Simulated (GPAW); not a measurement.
# Calculated records

```
Si/Au(100): work function by functional and basis
1.0
     2.88500    0.00000    0.00000
     0.00000    2.88500    0.00000
     0.00000    0.00000   23.72145
Au Si
4 1
Direct
  0.50000 0.50000 0.33725
  0.00000 0.00000 0.42325
  0.50000 0.50000 0.51482
  0.00000 0.00000 0.60915
  0.50000 0.50000 0.68719
# method: GPAW, PAW setups; slab in vacuum (and 2 further levels or steps)
# program: GPAW 26.7.0
# settings of one run: mode pw, cutoff 400 eV, PBE, k mesh (11, 11), fermi-dirac smearing, smearing width 0.1 eV, nbands 200, dipole on, probe 5.8 Å
# cost: 10 runs, 42 min in all on 1 thread of Arm Neoverse V1, shared host (the runs of this entry)
# notes: The in-plane lattice was kept as typed, which isn’t the functional’s own and leaves some strain; spin-orbit coupling and temperature are left out.
# work function, upper and lower face: 4.933 and 5.183 eV
# dipole along the normal: 0.0112 e Å
```

[Logs are printed without paths, hosts, clocks, repeated set-up lines and the standing remarks that a program may print on its own settings, such as how far it seeks lower states.]

[Hosts, paths, dates, database ids (printed as entryN), source tags and the programs' standing remarks are cut or masked in the printed files.]
